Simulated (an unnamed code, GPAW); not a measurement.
# Geometry or basis: what sets the conductance of propane-1,3-diamine between two Au chains, part 3 of 4

Wanted: T(E) of propane-1,3-diamine between two Au chains at a relaxed geometry in two programs, beside the unrelaxed structure.

GPAW 26.7.0 and the unnamed code; unnamed-code plane waves; relaxation of the junction with the lead ends held; PAW set soft_1 (the session's first sound run).

So far, transmission at the Fermi level (one spin): step 3 (plane waves, PBE) 0.00177. Also conductance of the perfect lead (G₀): step 3 1.02.

**4. GPAW, dzp**

The script solves lead and junction separately, takes H and S in the orbital basis, and joins semi-infinite leads through their self-energies; the dzp basis is the working standard.

This step: GPAW LCAO, PAW setups; Landauer transmission from Green's functions with principal layers (ASE), zero bias (GPAW 26.7.0).

The input, run.py:

```python
import json
import numpy as np
from ase import Atoms
from ase.transport.calculators import TransportCalculator
from gpaw import GPAW, FermiDirac
from gpaw.lcao.tools import get_lcao_hamiltonian
from scipy.linalg import eigh

# The junction with lead layers at both ends, along the third cell vector
device = Atoms(
    ['Au', 'Au', 'Au', 'Au', 'Au', 'Au', 'H', 'H', 'N', 'H', 'H', 'C', 'H', 'H', 'C', 'C', 'H', 'H', 'N', 'H', 'H', 'Au', 'Au', 'Au', 'Au', 'Au', 'Au'],
    positions=[
        [4.97469, 4.50000, 1.30000],
        [4.97469, 4.50000, 3.90000],
        [4.97469, 4.50000, 6.50000],
        [4.97469, 4.50000, 9.10000],
        [6.08849, 4.51971, 11.48680],
        [5.25606, 4.49869, 13.89390],
        [3.79170, 3.71059, 15.95487],
        [3.87172, 5.34582, 15.98098],
        [4.44670, 4.49817, 15.96966],
        [5.88535, 3.52306, 17.14247],
        [5.97959, 5.28498, 17.16449],
        [5.28101, 4.43826, 17.20059],
        [3.73031, 3.63174, 18.47939],
        [3.85017, 5.39492, 18.51453],
        [4.44988, 4.46845, 18.49792],
        [5.27324, 4.38655, 19.79772],
        [5.99730, 5.21030, 19.85686],
        [5.84899, 3.45201, 19.83805],
        [4.43413, 4.44364, 21.02583],
        [3.88948, 5.31122, 21.03481],
        [3.75176, 3.68007, 21.01527],
        [5.23047, 4.34052, 23.10119],
        [6.04545, 4.17921, 25.51153],
        [4.97469, 4.50000, 27.89356],
        [4.97469, 4.50000, 30.49356],
        [4.97469, 4.50000, 33.09356],
        [4.97469, 4.50000, 35.69356]],
    cell=[[9.94938, 0.0, 0.0], [0.0, 9.0, 0.0], [0.0, 0.0, 36.99356]],
    pbc=True)

# One principal layer of the lead: the first 3 atoms of the device
lead = Atoms(
    ['Au', 'Au', 'Au'],
    positions=[
        [4.97469, 4.50000, 1.30000],
        [4.97469, 4.50000, 3.90000],
        [4.97469, 4.50000, 6.50000]],
    cell=[[9.94938, 0.0, 0.0], [0.0, 9.0, 0.0], [0.0, 0.0, 7.8]],
    pbc=True)

settings = dict(mode='lcao', basis='dzp', xc='PBE', h=0.18,
                occupations=FermiDirac(0.1), maxiter=250,
                mixer=dict(beta=0.1, nmaxold=8, weight=100.0),
                convergence=dict(density=0.0001))
energies = np.arange(-2, 2 + 1e-9, 0.025)
eta = 0.0001
n1, n2 = 1, 1
# k and -k transmit alike, so half of the mesh across the current serves
mesh = [(i, j) for i in range(n1) for j in range(n2) if (i, j) <= (-i % n1, -j % n2)]
weights = np.array([1 if (i, j) == (-i % n1, -j % n2) else 2 for i, j in mesh]) / (n1 * n2)

# [... helper functions left out ...]
fermi_lead = ground_state(lead, (1, 1, 15), 'lead.txt')
fermi_device = ground_state(device, (1, 1, 2), 'device.txt')
# [... loop over the mesh left out, but for ...]
        # Shift the lead onto the potential of the device's first layer
        shift = ((H[:, 0, 0] - H0[:, 0, 0]) / S0[0, 0]).real.mean()
# [...]
kT = 8.617333e-5 * 300
bias = [0.1, 0.2, 0.5, 1.0, 1.5, 2.0]
# [... integrals and printing left out ...]
```

Run with:

```console
> OMP_NUM_THREADS=1 OPENBLAS_NUM_THREADS=1 python run.py
```

Numbers of over 12 decimals in the logs are rounded to 6 here.

What it wrote:

```text
basis functions: device 295, principal layer 45
Fermi level: lead -4.7539 eV, device -3.6670 eV; lead shifted by -0.0162 eV
largest coupling past the next layer 2.46e-07 eV, largest misfit of the first layer 0.134 eV
  E-E_F (eV)   T (one spin)  [channel counts left out]
    -2.000    1.9445e-02
    -1.975    1.9526e-02
    -1.950    1.9619e-02
    -1.925    1.9475e-02
    -1.900    1.8053e-02
    -1.875    1.1914e-02
    -1.850    2.5516e-03
    -1.825    4.9332e-04
    -1.800    2.0611e-03
    -1.775    5.2584e-03
    -1.750    8.0006e-03
    -1.725    1.0248e-02
    -1.700    1.2201e-02
    -1.675    1.3969e-02
    -1.650    1.5522e-02
    -1.625    1.6648e-02
[...]
1.825    1.6066e-02
     1.850    1.6695e-02
     1.875    1.7322e-02
     1.900    1.7944e-02
     1.925    1.8553e-02
     1.950    1.9145e-02
     1.975    1.9711e-02
     2.000    2.0245e-02
conductance at 300 K: 0.0021115 G0 a cell; thermopower 6.71 uV/K
current from the zero-bias T(E) at 0.1 V: 0.016449 uA
current from the zero-bias T(E) at 0.2 V: 0.0336 uA
current from the zero-bias T(E) at 0.5 V: 0.093461 uA
current from the zero-bias T(E) at 1.0 V: 0.1818 uA
current from the zero-bias T(E) at 1.5 V: 0.27813 uA
current from the zero-bias T(E) at 2.0 V: 0.39449 uA
```

Numbers from this step:

```yaml
conductance: 0.002112 G₀
largest_coupling_past_the_next_principal_layer: 2.46e-7 eV
largest_misfit_of_the_first_principal_layer: 0.1342 eV
shift_that_aligns_the_lead: -0.01624 eV
basis_functions_of_the_junction: 295
basis_functions_of_a_principal_layer: 45
transmission_at_the_fermi_level_one_spin: 0.002089
```

One spin. The transmission, zone mean by energy, zero at the Fermi level:

| energy (eV) | transmission, zone mean |
| --- | --- |
| -2.000 | 0.0194 |
| -1.800 | 0.00206 |
| -1.600 | 0.0169 |
| -1.400 | 0.00317 |
| -1.325 | 0.187 |
| -1.200 | 0.00197 |
| -1.000 | 0.00261 |
| -0.800 | 0.00221 |
| -0.600 | 0.00241 |
| -0.400 | 0.00232 |
| -0.200 | 0.00365 |
| 0.000 | 0.00209 |
| 0.200 | 0.00201 |
| 0.400 | 0.00214 |
| 0.600 | 0.00247 |
| 0.800 | 0.00290 |
| 1.000 | 0.00394 |
| 1.200 | 0.00536 |
| 1.400 | 0.00757 |
| 1.600 | 0.0109 |
| 1.800 | 0.0154 |
| 2.000 | 0.0202 |

Not self-consistent under bias; the bias window is split evenly. Current through one cell, from the zero-bias transmission against bias:

| bias (V) | current through one cell, from the zero-bias transmission (nA) |
| --- | --- |
| 0.100 | 16.4 |
| 0.200 | 33.6 |
| 0.500 | 93.5 |
| 1.000 | 182 |
| 1.500 | 278 |
| 2.000 | 394 |

The transmission of the three most open eigenchannels by energy, zero at the Fermi level:

| energy (eV) | channel 1 | channel 2 | channel 3 |
| --- | --- | --- | --- |
| -2.000 | 0.0194 | 2.2e-6 | 5.1e-7 |
| -1.900 | 0.0180 | 2.5e-5 | 4.1e-7 |
| -1.800 | 0.00204 | 2.1e-5 | 5.3e-7 |
| -1.700 | 0.0122 | 4.2e-6 | 1.6e-7 |
| -1.600 | 0.0169 | 1.1e-6 | 8.4e-8 |
| -1.500 | 0.00329 | 2.3e-8 | 1.7e-8 |
| -1.400 | 0.00317 | 5.1e-6 | 4.9e-10 |
| -1.300 | 0.0455 | 1.7e-6 | 8.1e-9 |
| -1.200 | 0.00197 | 1.1e-6 | 5.0e-8 |
| -1.100 | 0.00317 | 4.3e-5 | 7.6e-7 |
| -1.000 | 0.00260 | 7.5e-6 | 3.3e-7 |
| -0.900 | 0.00264 | 2.7e-6 | 1.6e-7 |
| -0.800 | 0.00221 | 9.0e-7 | 5.6e-8 |
| -0.700 | 0.00249 | 3.7e-7 | 3.7e-8 |
| -0.600 | 0.00241 | 2.0e-7 | 2.3e-8 |
| -0.500 | 0.00236 | 1.2e-7 | 1.7e-8 |
| -0.400 | 0.00232 | 7.5e-8 | 1.4e-8 |
| -0.300 | 0.00222 | 5.0e-8 | 1.4e-8 |
| -0.200 | 0.00365 | 3.1e-8 | 5.8e-11 |
| -0.100 | 0.00230 | 0 | 0 |
| 0.000 | 0.00209 | 0 | 0 |
| 0.100 | 0.00201 | 0 | 0 |
| 0.200 | 0.00201 | 0 | 0 |
| 0.300 | 0.00205 | 0 | 0 |
| 0.400 | 0.00214 | 0 | 0 |
| 0.500 | 0.00228 | 0 | 0 |
| 0.600 | 0.00247 | 0 | 0 |
| 0.700 | 0.00271 | 0 | 0 |
| 0.800 | 0.00290 | 0 | 0 |
| 0.900 | 0.00344 | 0 | 0 |
| 1.000 | 0.00394 | 0 | 0 |
| 1.100 | 0.00457 | 0 | 0 |
| 1.200 | 0.00536 | 0 | 0 |
| 1.300 | 0.00634 | 0 | 0 |
| 1.400 | 0.00757 | 0 | 0 |
| 1.500 | 0.00907 | 0 | 0 |
| 1.600 | 0.0109 | 0 | 0 |
| 1.700 | 0.0130 | 0 | 0 |
| 1.800 | 0.0154 | 0 | 0 |
| 1.900 | 0.0179 | 0 | 0 |
| 2.000 | 0.0202 | 0 | 0 |

At the Fermi level T is 0.00209 against 0.00177 in plane waves. Couplings past the next layer reach 2.5e-7 eV, small enough to drop; the matrix elements of the cell's first layer differ from the bulk lead's by up to 0.13 eV. That layer keeps its own values in the calculation, and only beyond it is the lead taken as perfect. The Fermi levels of lead and junction count from different zeros of potential, one for each periodic cell; with both set to zero, the small remaining shift is what aligns them. Without spin-orbit coupling, which is large for these atoms, channel counts and T are those of the scalar-relativistic bands. By hand: G = 0.002112 × 77.48 μS = 0.164 μS, a resistance of 6112 kΩ; at 0.1 V a linear junction would pass 0.0164 μA, and the integral over the bias window gives 0.0164 μA.

**5. GPAW, szp: basis = "szp(dzp)"**

The second zeta is dropped, the polarisation orbitals stay.

Edit run.py of step 4 so:

```diff
@@ -52,3 +52,3 @@
 
-settings = dict(mode='lcao', basis='dzp', xc='PBE', h=0.18,
+settings = dict(mode='lcao', basis='szp(dzp)', xc='PBE', h=0.18,
                 occupations=FermiDirac(0.1), maxiter=250,
```

What it wrote:

```text
basis functions: device 193, principal layer 27
Fermi level: lead -4.5924 eV, device -3.5057 eV; lead shifted by -0.0172 eV
largest coupling past the next layer 2.47e-07 eV, largest misfit of the first layer 0.131 eV
  E-E_F (eV)   T (one spin)  [channel counts left out]
    -2.000    1.4542e-02
    -1.975    1.4623e-02
    -1.950    1.4915e-02
[...]
1.975    4.8188e-02
     2.000    5.0009e-02
conductance at 300 K: 0.0018388 G0 a cell; thermopower 2.882 uV/K
current from the zero-bias T(E) at 0.1 V: 0.014384 uA
current from the zero-bias T(E) at 0.2 V: 0.029732 uA
current from the zero-bias T(E) at 0.5 V: 0.080692 uA
current from the zero-bias T(E) at 1.0 V: 0.15962 uA
current from the zero-bias T(E) at 1.5 V: 0.25755 uA
current from the zero-bias T(E) at 2.0 V: 0.39553 uA
```

Numbers from this step:

```
conductance                                    : 0.001839 G₀
largest coupling past the next principal layer : 2.47e-7 eV
largest misfit of the first principal layer    : 0.1306 eV
shift that aligns the lead                     : -0.01719 eV
basis functions of the junction                : 193
basis functions of a principal layer           : 27
transmission at the Fermi level (one spin)     : 0.001806
```

One spin. Table of transmission, zone mean by energy, zero at the Fermi level:

| energy (eV) | transmission, zone mean |
| --- | --- |
| -2.000 | 0.0145 |
| -1.900 | 0.0168 |
| -1.850 | 0.0230 |
| -1.800 | 0.00432 |
| -1.700 | 0.0116 |
| -1.600 | 0.0192 |
| -1.500 | 0.0279 |
| -1.475 | 0.0282 |
| -1.400 | 0.0134 |
| -1.300 | 0.00753 |
| -1.275 | 0.162 |
| -1.200 | 0.0120 |
| -1.100 | 0.00151 |
| -1.000 | 0.00156 |
| -0.900 | 0.00214 |
| -0.800 | 0.00192 |
| -0.700 | 0.00165 |
| -0.600 | 0.00160 |
| -0.500 | 0.00160 |
| -0.400 | 0.00159 |
| -0.300 | 0.00147 |
| -0.200 | 0.00258 |
| -0.100 | 0.00234 |
| 0.000 | 0.00181 |
| 0.100 | 0.00189 |
| 0.200 | 0.00204 |
| 0.300 | 0.00224 |
| 0.400 | 0.00250 |
| 0.500 | 0.00283 |
| 0.600 | 0.00326 |
| 0.700 | 0.00380 |
| 0.800 | 0.00443 |
| 0.900 | 0.00535 |
| 1.000 | 0.00647 |
| 1.100 | 0.00789 |
| 1.200 | 0.00971 |
| 1.300 | 0.0120 |
| 1.400 | 0.0150 |
| 1.500 | 0.0187 |
| 1.600 | 0.0234 |
| 1.700 | 0.0290 |
| 1.800 | 0.0355 |
| 1.900 | 0.0426 |
| 2.000 | 0.0500 |

The conductance, 0.00184 G₀, lies 13 % below that of the dzp run.

**6. Minimal basis**

One function for each valence shell of the setup, as for a first survey of a large system.

Edit run.py of step 5 so:

```diff
@@ -52,3 +52,3 @@
 
-settings = dict(mode='lcao', basis='szp(dzp)', xc='PBE', h=0.18,
+settings = dict(mode='lcao', basis='sz(dzp)', xc='PBE', h=0.18,
                 occupations=FermiDirac(0.1), maxiter=250,
```

What it wrote:

```text
basis functions: device 102, principal layer 18
Fermi level: lead -4.5341 eV, device -3.3619 eV; lead shifted by -0.0212 eV
largest coupling past the next layer 2.47e-07 eV, largest misfit of the first layer 0.121 eV
  E-E_F (eV)   T (one spin)  channels
    -2.000    1.1084e-02    3.0000
    -1.975    1.1947e-02    3.0000
    -1.950    1.3557e-02    3.0000
[...]
1.975    4.9086e-02    1.0000
     2.000    5.0821e-02    1.0000
conductance at 300 K: 0.0020238 G0 a cell; thermopower 2.444 uV/K
current from the zero-bias T(E) at 0.1 V: 0.015812 uA
current from the zero-bias T(E) at 0.2 V: 0.032621 uA
current from the zero-bias T(E) at 0.5 V: 0.08948 uA
current from the zero-bias T(E) at 1.0 V: 0.17561 uA
current from the zero-bias T(E) at 1.5 V: 0.27628 uA
current from the zero-bias T(E) at 2.0 V: 0.41155 uA
```

This step gave:

```
conductance                                 : 0.002024 G₀
largest misfit of the first principal layer : 0.1207 eV
shift that aligns the lead                  : -0.02117 eV
basis functions of the junction             : 102
basis functions of a principal layer        : 18
transmission at the Fermi level (one spin)  : 0.001992
```

The conductance, 0.00202 G₀, lies 4.2 % below that of the dzp run.

**7. LDA in the dzp basis: xc = "LDA"**

Back in the dzp basis, the functional changes from PBE to LDA, to set the spread between functionals beside that between bases.

Edit run.py of step 6 so:

```diff
@@ -52,3 +52,3 @@
 
-settings = dict(mode='lcao', basis='sz(dzp)', xc='PBE', h=0.18,
+settings = dict(mode='lcao', basis='dzp', xc='LDA', h=0.18,
                 occupations=FermiDirac(0.1), maxiter=250,
```

What it wrote:

```text
basis functions: device 295, principal layer 45
Fermi level: lead -5.1182 eV, device -4.0295 eV; lead shifted by -0.0103 eV
largest coupling past the next layer 2.28e-07 eV, largest misfit of the first layer 0.121 eV
  E-E_F (eV)   T (one spin)  [channel counts left out]
    -2.000    1.6390e-02
    -1.975    1.7077e-02
    -1.950    1.7517e-02
[...]
1.975    1.9596e-02
     2.000    2.0164e-02
conductance at 300 K: 0.0021303 G0 a cell; thermopower 7.842 uV/K
current from the zero-bias T(E) at 0.1 V: 0.016646 uA
current from the zero-bias T(E) at 0.2 V: 0.034297 uA
current from the zero-bias T(E) at 0.5 V: 0.094022 uA
current from the zero-bias T(E) at 1.0 V: 0.18328 uA
current from the zero-bias T(E) at 1.5 V: 0.28481 uA
current from the zero-bias T(E) at 2.0 V: 0.40938 uA
```

Numbers from this step:

- conductance: 0.002130 G₀
- largest coupling past the next principal layer: 2.28e-7 eV
- largest misfit of the first principal layer: 0.1212 eV
- shift that aligns the lead: -0.01034 eV
- basis functions of the junction: 295
- basis functions of a principal layer: 45
- transmission at the Fermi level (one spin): 0.002096

One spin. Transmission, zone mean against energy, zero at the Fermi level:

energy (eV), log10 transmission, zone mean and a bar from the least value:
```
   -2.000       -1.8 ###############
   -1.900       -1.7 ################
   -1.800       -2.6 ###
   -1.700       -2.0 ###########
   -1.600       -1.8 ###############
   -1.525       -1.7 ################
   -1.500       -1.7 ###############
   -1.400       -2.8 
   -1.300       -0.7 ##############################
   -1.200       -2.2 #########
   -1.100       -2.7 ##
   -1.000       -2.5 #####
   -0.900       -2.5 ####
   -0.800       -2.5 ####
   -0.700       -2.5 ####
   -0.600       -2.6 ###
   -0.500       -2.6 ###
   -0.400       -2.6 ###
   -0.300       -2.6 ##
   -0.200       -2.4 #####
   -0.100       -2.6 ###
    0.000       -2.7 ##
    0.100       -2.7 ##
    0.200       -2.7 ##
    0.300       -2.7 ##
    0.400       -2.7 ##
    0.500       -2.6 ##
    0.600       -2.6 ###
    0.700       -2.6 ####
    0.800       -2.5 ####
    0.900       -2.4 #####
    1.000       -2.4 ######
    1.100       -2.3 #######
    1.200       -2.3 ########
    1.300       -2.2 #########
    1.400       -2.1 ##########
    1.500       -2.0 ###########
    1.600       -2.0 ############
    1.700       -1.9 #############
    1.800       -1.8 ##############
    1.900       -1.8 ###############
    2.000       -1.7 ################
```

The conductance, 0.00213 G₀, lies 0.9 % above that of the dzp run.

**8. Without the relaxation: geometry = "as built"**

The dzp basis with PBE on the structure as first built shows what the relaxation was worth.

Edit run.py of step 7 so:

```diff
@@ -16,21 +16,21 @@
         [4.97469, 4.50000, 9.10000],
-        [6.08849, 4.51971, 11.48680],
-        [5.25606, 4.49869, 13.89390],
-        [3.79170, 3.71059, 15.95487],
-        [3.87172, 5.34582, 15.98098],
-        [4.44670, 4.49817, 15.96966],
-        [5.88535, 3.52306, 17.14247],
-        [5.97959, 5.28498, 17.16449],
-        [5.28101, 4.43826, 17.20059],
-        [3.73031, 3.63174, 18.47939],
-        [3.85017, 5.39492, 18.51453],
-        [4.44988, 4.46845, 18.49792],
-        [5.27324, 4.38655, 19.79772],
-        [5.99730, 5.21030, 19.85686],
-        [5.84899, 3.45201, 19.83805],
-        [4.43413, 4.44364, 21.02583],
-        [3.88948, 5.31122, 21.03481],
-        [3.75176, 3.68007, 21.01527],
-        [5.23047, 4.34052, 23.10119],
-        [6.04545, 4.17921, 25.51153],
+        [4.97469, 4.50000, 11.70000],
+        [4.97469, 4.50000, 14.30000],
+        [3.33807, 3.68582, 16.02898],
+        [3.33807, 5.31417, 16.02898],
+        [3.95164, 4.50000, 16.03017],
+        [5.41922, 3.61774, 17.22558],
+        [5.41922, 5.38226, 17.22559],
+        [4.77006, 4.50000, 17.23836],
+        [3.25000, 3.61695, 18.49678],
+        [3.25000, 5.38303, 18.49678],
+        [3.90211, 4.49999, 18.49678],
+        [4.77006, 4.49999, 19.75519],
+        [5.41922, 5.38225, 19.76797],
+        [5.41922, 3.61774, 19.76797],
+        [3.95164, 4.50000, 20.96339],
+        [3.33807, 5.31417, 20.96458],
+        [3.33807, 3.68582, 20.96458],
+        [4.97469, 4.50000, 22.69356],
+        [4.97469, 4.50000, 25.29356],
         [4.97469, 4.50000, 27.89356],
@@ -52,3 +52,3 @@
 
-settings = dict(mode='lcao', basis='dzp', xc='LDA', h=0.18,
+settings = dict(mode='lcao', basis='dzp', xc='PBE', h=0.18,
                 occupations=FermiDirac(0.1), maxiter=250,
```

What it wrote:

```text
basis functions: device 295, principal layer 45
Fermi level: lead -4.7539 eV, device -3.6640 eV; lead shifted by -0.0142 eV
largest coupling past the next layer 2.46e-07 eV, largest misfit of the first layer 0.050 eV
  E-E_F (eV)   T (one spin)  [channel counts left out]
    -2.000    1.7284e-02
    -1.975    1.7528e-02
    -1.950    1.7766e-02
[...]
1.975    2.9678e-05
     2.000    1.2178e-05
conductance at 300 K: 0.022989 G0 a cell; thermopower 17.44 uV/K
current from the zero-bias T(E) at 0.1 V: 0.179 uA
current from the zero-bias T(E) at 0.2 V: 0.36244 uA
current from the zero-bias T(E) at 0.5 V: 0.89009 uA
current from the zero-bias T(E) at 1.0 V: 1.6344 uA
current from the zero-bias T(E) at 1.5 V: 2.296 uA
current from the zero-bias T(E) at 2.0 V: 2.92 uA
```

Numbers from this step:

| Property | Result |
| --- | --- |
| conductance | 0.02299 G₀ |
| largest coupling past the next principal layer | 2.46e-7 eV |
| largest misfit of the first principal layer | 0.04993 eV |
| shift that aligns the lead | -0.01421 eV |
| transmission at the Fermi level (one spin) | 0.02268 |

One spin. Transmission, zone mean against energy, zero at the Fermi level:

| energy (eV) | transmission, zone mean |
| --- | --- |
| -2.000 | 0.0173 |
| -1.900 | 0.0182 |
| -1.800 | 0.0190 |
| -1.700 | 0.0197 |
| -1.600 | 0.0203 |
| -1.500 | 0.0211 |
| -1.400 | 0.0221 |
| -1.300 | 0.0243 |
| -1.200 | 0.0331 |
| -1.175 | 0.0445 |
| -1.100 | 0.0310 |
| -1.000 | 0.0268 |
| -0.900 | 0.0269 |
| -0.800 | 0.0273 |
| -0.700 | 0.0272 |
| -0.600 | 0.0264 |
| -0.500 | 0.0260 |
| -0.400 | 0.0269 |
| -0.300 | 0.0280 |
| -0.200 | 0.0283 |
| -0.125 | 0.0344 |
| -0.100 | 0.0307 |
| 0.000 | 0.0227 |
| 0.100 | 0.0184 |
| 0.200 | 0.0153 |
| 0.300 | 0.0128 |
| 0.400 | 0.0108 |
| 0.500 | 0.00912 |
| 0.600 | 0.00775 |
| 0.700 | 0.00658 |
| 0.800 | 0.00546 |
| 0.900 | 0.00474 |
| 1.000 | 0.00398 |
| 1.100 | 0.00331 |
| 1.200 | 0.00272 |
| 1.300 | 0.00219 |
| 1.400 | 0.00171 |
| 1.500 | 0.00129 |
| 1.600 | 9.1e-4 |
| 1.700 | 5.9e-4 |
| 1.800 | 3.2e-4 |
| 1.900 | 1.2e-4 |
| 2.000 | 1.2e-5 |

The conductance, 0.0230 G₀, lies a factor of 11 above that of the dzp run.

**9. All levels side by side**

Times are wall times on the hardware named with each run. The runs compared:

| no. | run | conductance (G₀) | time | memory (GiB) |
| --- | --- | --- | --- | --- |
| 1 | pw PBE | 0.001781 | 1.9 min | 5.0 |
| 2 | dzp | 0.002112 | – | – |
| 3 | szp | 0.001839 | – | – |
| 4 | sz | 0.002024 | – | – |
| 5 | dzp LDA | 0.002130 | – | – |
| 6 | asbuilt | 0.02299 | – | – |

(Continued in part 4 of 4.)

[Logs are printed without paths, hosts, clocks, repeated set-up lines and the standing remarks that a program may print on its own settings, such as how far it seeks lower states.]

[Hosts, paths, dates, database ids (printed as entryN), source tags and the programs' standing remarks are cut or masked in the printed files.]
